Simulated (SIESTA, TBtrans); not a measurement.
# Green-function transport: 4 layers of Ni in Cu(100), on the host's in-plane sites (relaxed at zero bias, lead layers held), part 2 of 3

Which level of theory is enough for the transmission of 4 layers of Ni in Cu(100), on the host's in-plane sites (relaxed at zero bias, lead layers held)? The current runs along the third cell vector; the first and last atoms are layers of the leads.

SIESTA 5.4.2 and TBtrans 5.4.2; PBE, numerical atomic orbitals (DZP), PseudoDojo norm-conserving files converted to PSML; other levels are named step by step (the session's first sound run).

So far. Step 2 (Relaxing the channel): The path lists 3 of the run's 4 geometries; the energy of the last one is missing from the table. From the first geometry to the last the energy changes by -0.00900 eV. Step 3 (The electrode): SIESTA lists orbital radii in bohr. The longest on the lead's atoms, 6.29 bohr, is 3.33 Å, so two such orbitals overlap up to 6.66 Å; the nearest atoms of layers two apart are 9.28 Å apart.

In doubt: a PseudoDojo file used here is known to give poor structures and forces, which bears on pressures, cells, forces and phonons.

### Step 4. The junction at zero bias, case PBE, DZP, periodic

This step: PBE, numerical atomic orbitals (DZP), PseudoDojo norm-conserving files converted to PSML; periodic run of the junction (SIESTA 5.4.2).

System of this step: 4 layers of Ni in Cu(100), on the host's in-plane sites as built, then relaxed. The cell holds 16 atoms: 12 Cu and 4 Ni. Cell: a = 2.574 Å, b = 2.574 Å, c = 28.423 Å, α = 90.0°, β = 90.0°, γ = 90.0°. Regions: left electrode layer, 4 atoms (4 Cu); scattering region, 8 atoms (4 Cu and 4 Ni); right electrode layer, 4 atoms (4 Cu). The structure's axis is c.

The junction runs as a periodic cell, and its Hamiltonian is saved for the transmission.

Input file DEV.fdf:

```
SystemLabel DEV
NumberOfAtoms 16
NumberOfSpecies 2
%block ChemicalSpeciesLabel
  1 29 Cu
  2 28 Ni
%endblock ChemicalSpeciesLabel
LatticeConstant 1.0 Ang
%block LatticeVectors
  2.573869 0.000000 0.000000
  0.000000 2.573869 0.000000
  0.000000 0.000000 28.423475
%endblock LatticeVectors
AtomicCoordinatesFormat Ang
%block AtomicCoordinatesAndAtomicSpecies
  0.000000 0.000000 0.910000 1
  1.286934 1.286934 2.730000 1
  0.000000 0.000000 4.550000 1
  1.286934 1.286934 6.370000 1
  0.000000 0.000000 8.191776 1
  1.286938 1.286938 9.978561 1
  0.000000 0.000000 11.738259 2
  1.286934 1.286934 13.383621 2
  -0.000000 -0.000000 15.040296 2
  1.286935 1.286935 16.685388 2
  -0.000000 -0.000000 18.444790 1
  1.286935 1.286935 20.231615 1
  0.000000 0.000000 22.053475 1
  1.286934 1.286934 23.873475 1
  0.000000 0.000000 25.693475 1
  1.286934 1.286934 27.513475 1
%endblock AtomicCoordinatesAndAtomicSpecies
%block DM.InitSpin
  7 0.70
  8 0.70
  9 0.70
  10 0.70
%endblock DM.InitSpin
XC.Functional GGA
XC.Authors PBE
PAO.BasisSize DZP
PAO.EnergyShift 0.01 Ry
PAO.SplitNorm 0.15
Mesh.Cutoff 300 Ry
ElectronicTemperature 300 K
Spin polarized
MaxSCFIterations 200
SCF.MustConverge true
SCF.DM.Tolerance 0.0001
SCF.H.Tolerance 0.001 eV
SCF.Mixer.Method Pulay
SCF.Mixer.Weight 0.05
SCF.Mixer.History 10
WriteMullikenPop 1
%block kgrid.MonkhorstPack
  10 0 0 0.0
  0 10 0 0.0
  0 0 2 0.0
%endblock kgrid.MonkhorstPack
%block TS.Elecs
  Left
  Right
%endblock TS.Elecs
%block TS.Elec.Left
  HS ELEC.TSHS
  DM-init bulk
  chemical-potential Left
  semi-inf-direction -A3
  electrode-position 1
  bulk true
  Eta 0.0001 eV
  Out-of-core true
  tbt.Out-of-core false
%endblock TS.Elec.Left
%block TS.Elec.Right
  HS ELEC.TSHS
  DM-init bulk
  chemical-potential Right
  semi-inf-direction +A3
  electrode-position end -1
  bulk true
  Eta 0.0001 eV
  Out-of-core true
  tbt.Out-of-core false
%endblock TS.Elec.Right
%block TS.ChemPots
  Left
  Right
%endblock TS.ChemPots
%block TS.ChemPot.Left
  mu V/2
  contour.eq
    begin
      C-Left
      T-Left
    end
%endblock TS.ChemPot.Left
%block TS.Contour.C-Left
  part circle
  from -130.0 eV + V/2 to -10 kT + V/2
  points 40
  method g-legendre
%endblock TS.Contour.C-Left
%block TS.Contour.T-Left
  part tail
  from prev to inf
  points 10
  method g-fermi
%endblock TS.Contour.T-Left
%block TS.ChemPot.Right
  mu -V/2
  contour.eq
    begin
      C-Right
      T-Right
    end
%endblock TS.ChemPot.Right
%block TS.Contour.C-Right
  part circle
  from -130.0 eV - V/2 to -10 kT - V/2
  points 40
  method g-legendre
%endblock TS.Contour.C-Right
%block TS.Contour.T-Right
  part tail
  from prev to inf
  points 10
  method g-fermi
%endblock TS.Contour.T-Right
TS.Elecs.Neglect.Principal true
TS.Contours.Eq.Pole 2.5 eV
%block TS.Contours.nEq
  neq
%endblock TS.Contours.nEq
%block TS.Contour.nEq.neq
  part line
  from -|V|/2 - 5 kT to |V|/2 + 5 kT
  delta 0.02 eV
  method mid-rule
%endblock TS.Contour.nEq.neq
Diag.ParallelOverK true
SaveElectrostaticPotential true
DM.UseSaveDM true
SolutionMethod diagon
TS.HS.Save true
```

Launch:

```
> OMP_NUM_THREADS=1 mpirun -n 4 siesta DEV.fdf > periodic.scf0.out
```

Log:

```text
[set-up: chosen lines alone; mixer, timer, moment and ruler lines and repeats of a warning are left out throughout]
                           *  WELCOME TO SIESTA  *
reinit: Reading from file DEV.fdf
reinit: System Label: DEV
Semicore shell(s) with  8 electrons included in the valence for Cu
Semicore shell(s) with  8 electrons included in the valence for Ni
# WARNING: This information might be incomplete!
siesta: System type = bulk
initatomlists: Number of atoms, orbitals, and projectors:     16   304   288
redata: Spin configuration                          = collinear
redata: Mesh Cutoff                                 =   300.0000 Ry
redata: Max. number of SCF Iter                     =      200
Total number of electrons:   300.000000
siesta: k-grid: Number of k-points = 116
Attempting to read DM from file... Failed...
InitMesh: MESH = 30 x 30 x 300 = 270000
InitMesh: Mesh cutoff (required, used) =   300.000   307.886 Ry
[...]
iscf     Eharris(eV)        E_KS(eV)     FreeEng(eV)     dDmax    Ef(eV) dHmax(eV)
   scf:    1   -72838.851785   -77733.084996   -77733.175180  1.047895  3.243587452.017462
   scf:    2   237450.938520    16643.215748    16643.187185 13.345236 10.086255**********
   scf:    3   -91725.710872   -79493.560757   -79493.585507 13.553611  2.037407265.438972
   scf:    4   -79220.783989   -79924.022040   -79924.065081  0.553334  1.389453 94.322702
   scf:    5   -79597.747103   -80002.509290   -80002.534077  0.479073  0.382817101.257855
   scf:    6   -80037.785033   -80025.484549   -80025.508586  0.119510  0.301960 84.043310
   scf:    7   -80038.493346   -80032.092451   -80032.116221  0.021749  0.278078 83.402999
   scf:    8   -79857.301285   -79966.067830   -79966.092181  0.259782 -0.311188123.279990
   scf:    9   -80152.600510   -80100.254407   -80100.282277  0.178476 -0.737938 48.250257
   scf:   10   -80147.406303   -80133.637657   -80133.666154  0.167354 -1.130440 37.175156
   scf:   11   -79916.835428   -80077.011740   -80077.031858  0.088386 -1.079622 86.850749
   scf:   12   -80127.964740   -80107.029067   -80107.054047  0.080391 -1.362409 69.212582
   scf:   13   -80165.811544   -80153.461248   -80153.485015  0.073148 -1.568626 20.114914
   scf:   14   -80158.258244   -80156.227275   -80156.251096  0.008871 -1.563032 12.790205
   scf:   15   -80158.311754   -80157.482354   -80157.503319  0.006093 -1.575258  6.582181
   scf:   16   -80157.125056   -80157.810965   -80157.833849  0.011101 -1.610680  3.872653
   scf:   17   -80157.980751   -80157.920307   -80157.942279  0.005580 -1.605158  1.857013
   scf:   18   -80157.930568   -80157.956014   -80157.977056  0.003272 -1.597017  0.987422
   scf:   19   -80157.938371   -80157.947951   -80157.968833  0.000836 -1.594956  1.379479
   scf:   20   -80157.191616   -80157.738294   -80157.761406  0.009002 -1.639091  4.741613
   scf:   21   -80157.584486   -80157.914590   -80157.934859  0.012889 -1.626342  2.660914
   scf:   22   -80157.981255   -80157.954882   -80157.975678  0.003045 -1.630069  1.409083
   scf:   23   -80157.957978   -80157.956597   -80157.977390  0.004651 -1.646558  1.297247
   scf:   24   -80157.948815   -80157.968584   -80157.990024  0.002184 -1.659845  0.597569
   scf:   25   -80157.973220   -80157.972530   -80157.993646  0.001523 -1.662546  0.041720
   scf:   26   -80157.972832   -80157.972753   -80157.993758  0.001168 -1.666077  0.124258
   scf:   27   -80157.972935   -80157.972887   -80157.993893  0.000400 -1.667625  0.029550
   scf:   28   -80157.972941   -80157.972918   -80157.993917  0.000182 -1.667861  0.034910
   scf:   29   -80157.973041   -80157.972982   -80157.993954  0.000298 -1.667439  0.019104
   scf:   30   -80157.973136   -80157.973061   -80157.994003  0.000409 -1.667073  0.027769
   scf:   31   -80157.973166   -80157.973115   -80157.994032  0.000232 -1.667212  0.013077
   scf:   32   -80157.973191   -80157.973153   -80157.994048  0.000223 -1.667127  0.013476
   scf:   33   -80157.973209   -80157.973181   -80157.994062  0.000208 -1.667608  0.007344
   scf:   34   -80157.973217   -80157.973199   -80157.994069  0.000128 -1.667522  0.007636
   scf:   35   -80157.973290   -80157.973241   -80157.994080  0.000411 -1.666930  0.005663
   scf:   36   -80157.973236   -80157.973239   -80157.994080  0.000029 -1.666867  0.005081
   scf:   37   -80157.973243   -80157.973241   -80157.994081  0.000027 -1.666886  0.004113
   scf:   38   -80157.973239   -80157.973240   -80157.994081  0.000040 -1.666787  0.003046
   scf:   39   -80157.973243   -80157.973242   -80157.994082  0.000052 -1.666689  0.001439
   scf:   40   -80157.973242   -80157.973242   -80157.994082  0.000018 -1.666690  0.001338
   scf:   41   -80157.973239   -80157.973240   -80157.994082  0.000020 -1.666694  0.001198
   scf:   42   -80157.973238   -80157.973239   -80157.994082  0.000034 -1.666734  0.000919
SCF Convergence by DM+H criterion
max |DM_out - DM_in|         :     0.0000344220
max |H_out - H_in|      (eV) :     0.0009188477
SCF cycle converged after 42 iterations
[...]
siesta: E_KS(eV) =           -80157.9732
[...]
Max    0.065688    constrained
[...]
siesta: Final energy (eV):
siesta:  Band Struct. =  -11073.501571
siesta:       Kinetic =   37008.171076
siesta:       Hartree =   23854.836834
siesta:         Edftu =       0.000000
siesta:       Eso     =       0.000000
siesta:    Ext. field =       0.000000
siesta:         Exch. =   -9440.897580
siesta:         Corr. =    -503.636489
siesta:     Bulk bias =       0.000000
siesta:   Exch.-corr. =   -9944.534069
siesta:  Ion-electron =  -85503.201669
siesta:       Ion-ion =  -45573.245411
siesta:       Ekinion =       0.000000
siesta: D3 dispersion =       0.000000
siesta:         Total =  -80157.973239
siesta:         Fermi =      -1.666734
siesta: Atomic forces (eV/Ang):
siesta:      1   -0.000001   -0.000001    0.007811
siesta:      2    0.000001    0.000001    0.007509
siesta:      3   -0.000001   -0.000001   -0.010068
siesta:      4    0.000002    0.000002    0.016496
siesta:      5    0.000004    0.000004   -0.065624
siesta:      6   -0.000016   -0.000016   -0.055292
siesta:      7    0.000006    0.000006    0.027342
siesta:      8    0.000003    0.000003   -0.046391
siesta:      9   -0.000000   -0.000000    0.044835
siesta:     10   -0.000003   -0.000003   -0.027525
siesta:     11    0.000002    0.000002    0.056661
siesta:     12   -0.000001   -0.000001    0.065688
siesta:     13   -0.000000   -0.000000   -0.016631
siesta:     14    0.000004    0.000004    0.010101
siesta:     15   -0.000001   -0.000001   -0.007501
siesta:     16    0.000001    0.000001   -0.007800
siesta: ----------------------------------------
siesta:    Tot   -0.000000   -0.000000   -0.000389
[...]
WARNING: BASIS_ENTHALPY and BASIS_HARRIS_ENTHALPY files are deprecated. They will be removed in future releases.
[...]
Mulliken Atomic Populations:
Atom #   charge [q] valence [e]      Sz [e]  Species
     1     0.000088   18.999912   -0.001372  Cu
     2    -0.000429   19.000429   -0.001523  Cu
     3     0.001140   18.998860   -0.002088  Cu
     4     0.000512   18.999488   -0.003588  Cu
     5     0.011443   18.988557   -0.006092  Cu
     6    -0.155093   19.155093   -0.029912  Cu
     7     0.155503   17.844497    0.490931  Ni
     8    -0.013146   18.013146    0.672178  Ni
     9    -0.013146   18.013146    0.672104  Ni
    10     0.155454   17.844546    0.490809  Ni
    11    -0.155113   19.155113   -0.029893  Cu
    12     0.011481   18.988519   -0.006092  Cu
    13     0.000516   18.999484   -0.003587  Cu
    14     0.001132   18.998868   -0.002087  Cu
    15    -0.000429   19.000429   -0.001523  Cu
    16     0.000089   18.999911   -0.001372  Cu
-------------------------------------------
 Total    -0.000000                2.236893
[...]
Job completed
Job completed
```

Wall time 4.1 min (4 MPI ranks of Intel Xeon Platinum 8488C (Sapphire Rapids), shared host); peak memory 0.97 GiB.

Numbers from this step:

| Property | Result |
| --- | --- |
| free energy | -80157.9941 eV |
| Fermi energy | -1.667 eV |
| orbitals | 304 |

Mulliken moment by atom:

```
atom  Mulliken moment (μB)
 Cu1                -0.002
 Cu2                -0.002
 Cu3                -0.002
 Cu4                -0.004
 Cu5                -0.006
 Cu6                -0.030
 Ni7                 0.491
 Ni8                 0.673
 Ni9                 0.672
Ni10                 0.491
Cu11                -0.030
Cu12                -0.006
Cu13                -0.004
Cu14                -0.002
Cu15                -0.002
Cu16                -0.002
```

This run is periodic; the leads' self-energies come in only at the next step.

### Step 5. T(E) at 0 V, case PBE, DZP, periodic

This step: PBE, numerical atomic orbitals (DZP), PseudoDojo norm-conserving files converted to PSML; Hamiltonian of the periodic cell between leads' self-energies (TBtrans 5.4.2).

With the Hamiltonian fixed, the transmission follows on an energy grid along the real axis; no further self-consistency is needed.

Input file TBT.fdf:

```
TS.Voltage 0 eV
TBT.HS DEV.TSHS
%block TBT.k
  20 0 0 0.0
  0 20 0 0.0
  0 0 1 0.0
%endblock TBT.k
%block TBT.Contour.line
  from -1.02 eV to 1.02 eV
  delta 0.04 eV
  method mid-rule
%endblock TBT.Contour.line
TBT.T.Bulk true
TBT.DOS.Gf true
TBT.T.Eig 0
TBT.Elecs.Eta 0.0001 eV
%include DEV.fdf
```

Launch:

```
> OMP_NUM_THREADS=1 mpirun -n 4 tbtrans TBT.fdf > periodic.tbt0.out
```

Log:

```text
[set-up: chosen lines alone; mixer, timer, moment and ruler lines and repeats of a warning are left out throughout]
                           *  WELCOME TO TBtrans  *
reinit: Reading from file TBT.fdf
reinit: System Label: DEV
tbt: Number of transport k-points = 202
tbt: Electronic temperature (reference)             =  300.0000 K
tbt: No applied bias
tbt:           >> Electrodes <<
tbt: >> Left
tbt:   Chemical shift                               =    0.000000 eV
tbt:   Electronic temperature                       =  300.000000 K
tbt:   Electrode self-energy imaginary Eta          =  0.1000E-03 eV
tbt: >> Right
tbt:   Chemical shift                               =    0.000000 eV
tbt:   Electronic temperature                       =  300.000000 K
tbt:   Electrode self-energy imaginary Eta          =  0.1000E-03 eV
ts:              >> TBtrans contour <<
 Left principal cell is perfect!
 Right principal cell is perfect!
Region (8): [A]-device
  [ 5 -- 12 ]
  [ 1 -- 4 ]
  [ 5 -- 8 ]
  [ 13 -- 16 ]
  [ 9 -- 12 ]
Region (3): [TRI] device region
tbt: [memory] sum of electrode and sparse: 5.606 MB
tbt: Estimated file size of DEV.TBT_UP.nc: 12.075 MB
[...]
Currents (ensure entire Fermi function window):
Left -> Right, V [V] / I [A]:  0.00000     V /  0.00000     A
Left -> Right, V [V] / P [W]:  0.00000     V /  0.00000     W
[...]
tbt: Estimated file size of DEV.TBT_DN.nc: 12.075 MB
[...]
Currents (ensure entire Fermi function window):
Left -> Right, V [V] / I [A]:  0.00000     V /  0.00000     A
Left -> Right, V [V] / P [W]:  0.00000     V /  0.00000     W
```

The job ended after 4 min (4 MPI ranks; peak memory 0.29 GiB).

Numbers from this step:

```yaml
transmission_of_spin_up: 0.7682
transmission_of_spin_down: 0.5463
open_channels_spin_up: 0.8922
open_channels_spin_down: 0.8922
conductance: 0.6701 G₀
conductance_per_area: 7.84e14 S/m²
```

Each spin. Table of transmission by energy, zero at the Fermi level:

```
energy (eV)     up   down
     -1.000  0.417  0.274
     -0.920  0.406  0.267
     -0.880  0.379  0.262
     -0.800  0.486  0.300
     -0.720  0.603  0.353
     -0.640  0.600  0.300
     -0.600  0.583  0.327
     -0.520  0.611  0.386
     -0.440  0.675  0.368
     -0.360  0.696  0.381
     -0.320  0.737  0.437
     -0.240  0.738  0.460
     -0.160  0.752  0.514
     -0.120  0.755  0.584
     -0.040  0.763  0.611
      0.000  0.768  0.546
      0.040  0.767  0.567
      0.120  0.804  0.592
      0.160  0.820  0.608
      0.240  0.842  0.541
      0.320  0.859  0.710
      0.360  0.866  0.743
      0.440  0.876  0.754
      0.520  0.882  0.768
      0.600  0.886  0.791
      0.640  0.873  0.783
      0.720  0.862  0.808
      0.800  0.846  0.816
      0.880  0.859  0.835
      0.920  0.865  0.840
      1.000  0.878  0.846
```

At the mean Fermi level; k in fractions of b1, b2. Transmission by k, spin up, the first 40 of 202 rows:

```csv
k1,k2,weight,t
-0.45,0,0.005,0.9994
-0.4,0,0.005,0.9998
-0.35,0,0.005,1
-0.3,0,0.005,0.9995
-0.25,0,0.005,0.9976
-0.2,0,0.005,0.994
-0.15,0,0.005,0.991
-0.1,0,0.005,0.9931
-0.05,0,0.005,0.9983
0,0,0.0025,0.9998
0.5,0,0.0025,1.20e-12
-0.45,0.05,0.005,0.9994
-0.4,0.05,0.005,0.9998
-0.35,0.05,0.005,0.9999
-0.3,0.05,0.005,0.9995
-0.25,0.05,0.005,0.9977
-0.2,0.05,0.005,0.9941
-0.15,0.05,0.005,0.9902
-0.1,0.05,0.005,0.9907
-0.05,0.05,0.005,0.9959
0,0.05,0.005,0.9983
0.05,0.05,0.005,0.9959
0.1,0.05,0.005,0.9907
0.15,0.05,0.005,0.9902
0.2,0.05,0.005,0.9941
0.25,0.05,0.005,0.9977
0.3,0.05,0.005,0.9995
0.35,0.05,0.005,0.9999
0.4,0.05,0.005,0.9998
0.45,0.05,0.005,0.9994
0.5,0.05,0.005,1.03e-11
-0.45,0.1,0.005,0.3366
-0.4,0.1,0.005,0.9967
-0.35,0.1,0.005,0.9989
-0.3,0.1,0.005,0.9999
-0.25,0.1,0.005,0.9994
-0.2,0.1,0.005,0.9968
-0.15,0.1,0.005,0.9918
-0.1,0.1,0.005,0.9884
-0.05,0.1,0.005,0.9907
```

Mulliken DOS an atom, spin up over height of the atomic layer and energy from the Fermi level.

Ten even steps from '_' (0.10 states/eV) to '@' (1.72 states/eV), each cell a mean:
```
________________
________________
________________
________________
________________
________________
________________
________________
________________
________________
________________
________________
________________
____..____..____
____..____..____
____::....::____
____++====++____
____@@%%%%@@____
____%%****%%____
__..%%====%%..__
__..@@====@@..__
__..%%++++%%..__
```
Columns: height of the atomic layer (Å) from 8.19 to 20.2; rows upwards: energy from the Fermi level (eV) from -1 to 1.

At the mean Fermi level; k in fractions of b1, b2. Transmission by k, spin down, the first 40 of 202 rows:

| k1 | k2 | weight | t |
| --- | --- | --- | --- |
| -0.45 | 0 | 0.005 | 0.03392 |
| -0.4 | 0 | 0.005 | 0.5885 |
| -0.35 | 0 | 0.005 | 0.01121 |
| -0.3 | 0 | 0.005 | 0.9614 |
| -0.25 | 0 | 0.005 | 0.9607 |
| -0.2 | 0 | 0.005 | 0.9457 |
| -0.15 | 0 | 0.005 | 0.9211 |
| -0.1 | 0 | 0.005 | 0.951 |
| -0.05 | 0 | 0.005 | 0.7705 |
| 0 | 0 | 0.0025 | 0.9982 |
| 0.5 | 0 | 0.0025 | 3.64e-13 |
| -0.45 | 0.05 | 0.005 | 4.83e-4 |
| -0.4 | 0.05 | 0.005 | 0.5061 |
| -0.35 | 0.05 | 0.005 | 0.4713 |
| -0.3 | 0.05 | 0.005 | 0.9206 |
| -0.25 | 0.05 | 0.005 | 0.8866 |
| -0.2 | 0.05 | 0.005 | 0.7956 |
| -0.15 | 0.05 | 0.005 | 0.1391 |
| -0.1 | 0.05 | 0.005 | 0.02568 |
| -0.05 | 0.05 | 0.005 | 0.01825 |
| 0 | 0.05 | 0.005 | 0.7705 |
| 0.05 | 0.05 | 0.005 | 0.01825 |
| 0.1 | 0.05 | 0.005 | 0.02568 |
| 0.15 | 0.05 | 0.005 | 0.1391 |
| 0.2 | 0.05 | 0.005 | 0.7956 |
| 0.25 | 0.05 | 0.005 | 0.8866 |
| 0.3 | 0.05 | 0.005 | 0.9206 |
| 0.35 | 0.05 | 0.005 | 0.4713 |
| 0.4 | 0.05 | 0.005 | 0.5061 |
| 0.45 | 0.05 | 0.005 | 4.83e-4 |
| 0.5 | 0.05 | 0.005 | 2.12e-12 |
| -0.45 | 0.1 | 0.005 | 0.009599 |
| -0.4 | 0.1 | 0.005 | 0.4904 |
| -0.35 | 0.1 | 0.005 | 0.1716 |
| -0.3 | 0.1 | 0.005 | 0.6914 |
| -0.25 | 0.1 | 0.005 | 0.8815 |
| -0.2 | 0.1 | 0.005 | 0.9815 |
| -0.15 | 0.1 | 0.005 | 0.9994 |
| -0.1 | 0.1 | 0.005 | 0.9998 |
| -0.05 | 0.1 | 0.005 | 0.02568 |

Mulliken DOS an atom, spin down over height of the atomic layer and energy from the Fermi level.

Values in states/eV, 22 rows by 8 columns, each cell a mean:
```
 0.1  0.1  0.2  0.1  0.1  0.2  0.1  0.1
 0.1  0.1  0.2  0.2  0.2  0.2  0.1  0.1
 0.1  0.1  0.2  0.2  0.2  0.2  0.1  0.1
 0.1  0.1  0.2  0.2  0.2  0.2  0.1  0.1
 0.1  0.1  0.3  0.4  0.4  0.3  0.1  0.1
 0.1  0.1  0.2  0.2  0.2  0.2  0.1  0.1
 0.1  0.1  0.3  0.2  0.2  0.3  0.1  0.1
 0.1  0.1  0.5  0.5  0.5  0.5  0.1  0.1
 0.1  0.1  1.2  1.8  1.8  1.2  0.1  0.1
 0.1  0.1  0.6  0.8  0.8  0.6  0.1  0.1
 0.1  0.1  0.8  1.1  1.1  0.8  0.1  0.1
 0.1  0.1  0.9  0.9  0.9  0.9  0.1  0.1
 0.1  0.2  1.2  1.3  1.3  1.2  0.2  0.1
 0.1  0.2  1.3  0.9  0.9  1.3  0.2  0.1
 0.1  0.2  1.2  0.8  0.8  1.1  0.2  0.1
 0.2  0.9  3.5  2.2  2.2  3.5  0.9  0.2
 0.1  0.3  1.4  1.2  1.2  1.4  0.3  0.1
 0.1  0.2  1.1  0.6  0.6  1.1  0.2  0.1
 0.2  0.4  3.2  1.2  1.2  3.2  0.4  0.2
 0.1  0.3  1.2  1.0  1.0  1.2  0.3  0.1
11.0  7.5 15.2  2.7  7.4  9.3  8.6  1.2
 5.2  3.6  7.3  1.5  3.6  4.6  4.1  0.7
```
Columns: height of the atomic layer (Å) from 8.19 to 20.2; rows upwards: energy from the Fermi level (eV) from -1 to 1.

Each spin. Table of open channels of the lead, up = down by energy, zero at the Fermi level:

energy (eV), open channels of the lead, up = down and a bar from the least value:
```
   -1.000      0.772 
   -0.920      0.782 #
   -0.800      0.772 
   -0.720      0.792 ###
   -0.600      0.832 #########
   -0.520      0.852 ############
   -0.440      0.862 ##############
   -0.320      0.882 #################
   -0.240      0.882 ################
   -0.160      0.852 ############
   -0.040      0.912 #####################
    0.000      0.892 ##################
    0.040      0.892 ##################
    0.160      0.912 #####################
    0.240      0.912 #####################
    0.320      0.952 ###########################
    0.440      0.952 ###########################
    0.520      0.952 ###########################
    0.600      0.972 ##############################
    0.720      0.922 #######################
    0.800      0.902 ####################
    0.920      0.952 ###########################
    1.000      0.952 ###########################
```

The conductance is 0.670 G0. By hand: With G0 = 2e²/h = 77.48 µS, G = 0.670 × 77.48 µS = 51.9 µS, a resistance of 19.3 kΩ a cell. Per area that is a resistance of 0.00128 Ω µm².

[end of part 2 of 3]

[Logs are printed without paths, hosts, clocks, repeated set-up lines and the standing remarks that a program may print on its own settings, such as how far it seeks lower states.]

[Hosts, paths, dates, database ids (printed as entryN), source tags and the programs' standing remarks are cut or masked in the printed files.]

[The hand estimate by Mott's formula is printed only where it lies within 25 % of the full integral.]
